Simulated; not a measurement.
# BeBrF (built on the sites of a database entry of BaBrF): phonon inputs changed

Which inputs matter for the phonons of BeBrF (built on the sites of a database entry of BaBrF), and which break the run?

Program: an electronic-structure code. Level of theory: DFT PBEsol, scalar-relativistic, plane waves, PAW. Results are calculated unless marked as measured.

Report form: the programs' logs are mostly left out.

The structure was built from a prototype and need not be the compound's stable phase.

### 1. The structure

It takes space group P4/nmm (No. 129, tetragonal). The conventional cell has a = 3.244 Å, b = 3.244 Å, c = 8.278 Å, α = 90.00°, β = 90.00°, γ = 90.00°. Nearest to Be lie 4 F at 1.91 Å and 4 Br at 2.70 Å. Nearest to Br lie 4 Be at 2.70 Å. Nearest to F lie 4 Be at 1.91 Å. Farther neighbours and most contacts between anions are not listed.

### 2. Linear response at the zone centre

The cell comes from relaxations at this level that are not shown. The zone centre comes first: it holds the modes that light can see, as far as symmetry allows. The response to a homogeneous field gives the Born charges and the dielectric tensor.

Input file input.yaml:

```yaml
crystal:
  lattice:
    - [3.2443410384, 0.0, 0.0]
    - [0.0, 3.2443410384, 0.0]
    - [0.0, 0.0, 8.2784535916]
  atoms:
    - { symbol: Be, position: [0.5, 0.0, 0.1226424927] }
    - { symbol: Be, position: [0.0, 0.5, 0.8773575073] }
    - { symbol: Br, position: [0.5, 0.0, 0.7050946705] }
    - { symbol: Br, position: [0.0, 0.5, 0.2949053295] }
    - { symbol: F, position: [0.0, 0.0, 0.0] }
    - { symbol: F, position: [0.5, 0.5, 0.0] }
kpoints:
  mp_grid: { grid: [8, 8, 4] }
hamiltonian:
  xc: pbesol
scf:
  occupations: { method: fixed }
output:
  eigenvalues: true
phonons:
  method: dfpt
  dielectric: true
  rigid_motions: translations
```

On the command line:

```sh
$ dft run input.yaml --threads 8 --pin off --max-ram 14336MiB --backend cpu --events-out ev --progress --plain --runs-dir out
```

Run time: 19 s. Hardware: 8 threads of AMD EPYC 9R14 (Zen 4), shared host; peak memory 1.1 GiB.

This step gave:

| Property | Result |
| --- | --- |
| gap on the k-mesh | 1.060 eV |
| volume per atom | 14.52 Å³ |
| sum-rule residual before enforcement | 5.06e-5 eV/Å² |
| miss of the charge sum rule | 0.005054 e |
| estimated error of the dielectric tensor | 0.02038 |
| estimated error of the Born charges | 0.02059 e |
| point group | 4/mmm |
| highest optical mode at the zone centre (no LO-TO term) | 541.7 cm⁻¹ |
| lowest optical zone-centre mode | -347.7 cm⁻¹ |
| mean high-frequency dielectric constant | 4.322 |
| largest Born charge (third of the trace) | 2.656 e |
| top of the zone-centre spectrum with the field | 638.1 cm⁻¹ |

Without the LO-TO term. Patterns of degenerate modes are one choice out of their space. The modes at Γ (shares of kinetic energy by element, %) (negative means imaginary):

```
mode  frequency (cm⁻¹)  symmetry  Be %  Br %  F %
   1            -347.7        Eu    89     4    7
   2            -347.7        Eu    89     4    7
   3            -327.0        Eg    95     3    2
   4            -327.0        Eg    95     3    2
   5             -57.7        Eu     2    22   75
   6             -57.7        Eu     2    22   75
   7             -55.2        Eg     2    97    1
   8             -55.2        Eg     2    97    1
   9               0.0  acoustic     8    74   18
  10               0.0  acoustic     8    74   18
  11               0.0  acoustic     8    74   18
  12             146.1       A1g     1    99    0
  13             188.6       B1g     0     0  100
  14             284.5       A2u    36    25   39
  15             460.6       A2u    56     1   44
  16             497.2        Eg     2     0   97
  17             497.2        Eg     2     0   97
  18             541.7       A1g    99     1    0
```

Displacements in mode 2 (-347.7 cm⁻¹), the largest set to 1:
```
Be1  0.00  1.00  0.00
Be2  0.00  1.00  0.00
Br3  0.00 -0.07  0.00
Br4  0.00 -0.07  0.00
F5   0.00 -0.19  0.00
F6   0.00 -0.19  0.00
```

Displacements in mode 14 (284.5 cm⁻¹), the largest set to 1:
```
Be1  0.00  0.00  1.00
Be2  0.00  0.00  1.00
Br3  0.00  0.00 -0.28
Br4  0.00  0.00 -0.28
F5   0.00  0.00  0.71
F6   0.00  0.00  0.71
```

Before it was imposed, the acoustic sum rule was missed by 5.1e-5 eV/Å² and the charge sum rule by 0.0051 e. Small misses are needed for a sound result but don't prove that mesh and cutoff are converged. The lowest optical mode is imaginary, 347.7i cm⁻¹, so the energy falls along it.

The log warns of the k mesh: “the force constants stand on the 8×8×4 k-mesh, whose period is 12.20 times the interband length at k = (0.0000, 0.0000, 0.0000), direct gap 3.214 eV, under 14: take them and everything formed from them as unconverged”.

### 3. Response at finite wavevector

Stability and thermal properties need the whole zone. Linear response on a 4×4×2 q mesh gives force constants as far as a supercell of that size would, and the tensors from the zone-centre run are typed in so that the long-range dipole term is interpolated apart.

input.yaml, the sections that differ from step 2:

```yaml
phonons:
  method: dfpt
  qmesh: [4, 4, 2]
  temperatures: { t_max: 1000, t_step: 50 }
  qpath:
    path:
      - [[0.0, 0.0, 0.0], [0.0, 0.5, 0.0], [0.5, 0.5, 0.0], [0.0, 0.0, 0.0], [0.0, 0.0, 0.5], [0.0, 0.5, 0.5], [0.5, 0.5, 0.5], [0.0, 0.0, 0.5]]
      - [[0.0, 0.5, 0.0], [0.0, 0.5, 0.5]]
      - [[0.5, 0.5, 0.0], [0.5, 0.5, 0.5]]
    npoints: 10
  non_analytic_term:
    high_frequency_dielectric_tensor: [[4.7929, 0.0, 0.0], [0.0, 4.7929, 0.0], [0.0, 0.0, 3.3812]]
    born_effective_charges:
      - { species: Be, tensor: [[2.9519, 0.0, 0.0], [0.0, 2.9519, 0.0], [0.0, 0.0, 2.0641]] }
      - { species: Be, tensor: [[2.9519, 0.0, 0.0], [0.0, 2.9519, 0.0], [0.0, 0.0, 2.0641]] }
      - { species: Br, tensor: [[-1.6854, 0.0, 0.0], [0.0, -1.6854, 0.0], [0.0, 0.0, -0.5092]] }
      - { species: Br, tensor: [[-1.6854, 0.0, 0.0], [0.0, -1.6854, 0.0], [0.0, 0.0, -0.5092]] }
      - { species: F, tensor: [[-1.2665, 0.0, 0.0], [0.0, -1.2665, 0.0], [0.0, 0.0, -1.5549]] }
      - { species: F, tensor: [[-1.2665, 0.0, 0.0], [0.0, -1.2665, 0.0], [0.0, 0.0, -1.5549]] }
    source: "zone-centre run at this cell"
# crystal, kpoints, hamiltonian, scf, output: as in step 2
```

Wall time 2.1 min (8 threads); peak memory 1.2 GiB.

Numbers from this step:

```yaml
sum_rule_residual_before_enforcement: 5.69e-5 eV/Å²
lowest_frequency_on_the_path: -347.7 cm⁻¹
highest_frequency_on_the_path_or_at_a_solved_wavevector: 638.1 cm⁻¹
lowest_mode_on_the_q_mesh_acoustic_modes_at_gamma_apart: -347.7 cm⁻¹
```

Frequencies (cm⁻¹) solved at each irreducible wavevector; negative means imaginary. Frequencies by wavevector, by row:

| q in reciprocal lattice units | star | mode 1 | mode 2 | mode 3 | mode 4 | mode 16 | mode 17 | mode 18 |
| --- | --- | --- | --- | --- | --- | --- | --- | --- |
| 0 0 0 | 1 | -347.7 | -347.7 | -327 | -327 | 497.2 | 497.2 | 541.7 |
| 0 0 -0.5 | 1 | -347.1 | -347.1 | -327.4 | -327.4 | 497.1 | 542.1 | 638 |
| 0 0.25 0 | 4 | -343.4 | -328.8 | -290.1 | -103.7 | 463.8 | 504.9 | 558.2 |
| 0 0.25 -0.5 | 4 | -343.4 | -328.7 | -290.5 | -110.1 | 463.8 | 520.8 | 532.8 |
| 0 -0.5 0 | 2 | -326.6 | -326.6 | -271.4 | -271.4 | 363.6 | 532 | 532 |
| 0 -0.5 -0.5 | 2 | -326.7 | -326.7 | -270.1 | -270.1 | 363.6 | 534 | 534 |
| 0.25 0.25 0 | 4 | -339.2 | -306.8 | -209.2 | -202.1 | 376.8 | 528.1 | 536.2 |
| 0.25 0.25 -0.5 | 4 | -338.6 | -306.3 | -214.9 | -198.5 | 376.4 | 529.9 | 531.5 |
| 0.25 -0.5 0 | 4 | -315.1 | -315.1 | -263.2 | -263.2 | 382.8 | 526.4 | 526.4 |
| 0.25 -0.5 -0.5 | 4 | -316 | -316 | -263.5 | -263.5 | 384.9 | 527.2 | 527.2 |
| -0.5 -0.5 0 | 1 | -323.9 | -323.9 | -240 | -240 | 376.4 | 545.6 | 545.6 |
| -0.5 -0.5 -0.5 | 1 | -323.3 | -323.3 | -240 | -240 | 374.5 | 545.6 | 545.6 |

Symmetry leaves 12 wavevectors to solve. The lowest mode among them, the acoustic zeros apart, lies at Γ and is imaginary, 347.7i cm⁻¹, so the energy falls along it.

### 4. Test: one atom moved

The change under test: one atom moved. Away from rest the second derivatives are not those of a minimum. Against the base run the input also has no typed dielectric and Born tensors, no q mesh and a cap on SCF iterations.

Input file input.yaml:

```yaml
crystal:
  lattice:
    - [3.2443410384, 0.0, 0.0]
    - [0.0, 3.2443410384, 0.0]
    - [0.0, 0.0, 8.2784535916]
  atoms:
    - { symbol: Be, position: [0.5246583201, 0.0, 0.1226424927] }
    - { symbol: Be, position: [0.0, 0.5, 0.8773575073] }
    - { symbol: Br, position: [0.5, 0.0, 0.7050946705] }
    - { symbol: Br, position: [0.0, 0.5, 0.2949053295] }
    - { symbol: F, position: [0.0, 0.0, 0.0] }
    - { symbol: F, position: [0.5, 0.5, 0.0] }
kpoints:
  mp_grid: { grid: [8, 8, 4] }
hamiltonian:
  xc: pbesol
scf:
  occupations: { method: fixed }
  max_iter: 70
output:
  eigenvalues: true
phonons:
  method: dfpt
```

Wall time 23 s (8 threads); peak memory 0.96 GiB.

The run finished. A setting was moved off its sound value on purpose, so it serves as a test and not as the result.

The fault put into the input: an atom off its rest position.

### 5. Test: a typed displacement of 0.01 Å

The change under test: a typed displacement of 0.01 Å. A short step drowns in force noise and a long one picks up anharmonic terms. Against the base run the input also has finite displacements, to which this key belongs, in place of linear response, in the unit cell and no typed dielectric and Born tensors.

input.yaml, as its differences from that of step 4:

```diff
@@ -6,3 +6,3 @@
   atoms:
-    - { symbol: Be, position: [0.5246583201, 0.0, 0.1226424927] }
+    - { symbol: Be, position: [0.5, 0.0, 0.1226424927] }
     - { symbol: Be, position: [0.0, 0.5, 0.8773575073] }
@@ -18,3 +18,2 @@
   occupations: { method: fixed }
-  max_iter: 70
 output:
@@ -22,2 +21,4 @@
 phonons:
-  method: dfpt
+  method: fd
+  supercell: [1, 1, 1]
+  amplitude: 0.01
```

Run time: 5.3 s. Hardware: 8 threads; peak memory 0.61 GiB; 37 s of CPU time.

This step gave:

* sum-rule residual before enforcement: 0.001564 eV/Å²
* lowest optical zone-centre mode: -347.6 cm⁻¹

Without the LO-TO term. Patterns of degenerate modes are one choice out of their space. The modes at Γ (shares of kinetic energy by element, %) (negative means imaginary):

```
mode  frequency (cm⁻¹)  symmetry  Be %  Br %  F %
   1            -347.6        Eu    89     4    7
   2            -347.6        Eu    89     4    7
   3            -326.9        Eg    95     3    2
   4            -326.9        Eg    95     3    2
   5             -57.6        Eu     2    22   75
   6             -57.6        Eu     2    22   75
   7             -55.2        Eg     2    97    1
   8             -55.2        Eg     2    97    1
   9               0.0  acoustic     8    74   18
  10               0.0  acoustic     8    74   18
  11               0.0  acoustic     8    74   18
  12             146.1       A1g     1    99    0
  13             188.6       B1g     0     0  100
  14             284.6       A2u    36    25   39
  15             460.6       A2u    56     1   44
  16             497.2        Eg     2     0   97
  17             497.2        Eg     2     0   97
  18             541.7       A1g    99     1    0
```

With finite displacements and a typed displacement of 0.01 Å in place of linear response, the modes at Γ move by up to 0.1 cm⁻¹.

### 6. Results

```json
{"highest optical mode at the zone centre (no LO-TO term), base": "542 cm⁻¹", "lowest optical zone-centre mode, base": "-348 cm⁻¹", "highest optical mode at the zone centre (no LO-TO term), a typed displacement of 0.01 Å": "542 cm⁻¹", "lowest optical zone-centre mode, a typed displacement of 0.01 Å": "-348 cm⁻¹"}
```

With one atom moved the lowest optical mode at Γ goes from -347.7 to -347.5 cm⁻¹ and the highest from 541.7 to 543.4 cm⁻¹, and the result is not to be trusted. With finite displacements and a typed displacement of 0.01 Å in place of linear response, the modes at Γ move by up to 0.1 cm⁻¹. The base run itself has imaginary modes: it ran to its end, but the structure is not a minimum. With the field response the log warns that the k mesh is coarse for the force constants too, so the frequencies may not be converged. The program warns that the interpolation holds no quadrupole term, so branches close to Γ can be off in this crystal. The starting cell was built on a prototype and not taken from a measurement, so the phase need not exist. These are harmonic frequencies at zero temperature: anharmonic shifts, linewidths and thermal expansion are left out.

[Logs are printed without paths, hosts, clocks, repeated set-up lines and the standing remarks that a program may print on its own settings, such as how far it seeks lower states.]

[Hosts, paths, dates, database ids (printed as entryN), source tags and the programs' standing remarks are cut or masked in the printed files.]
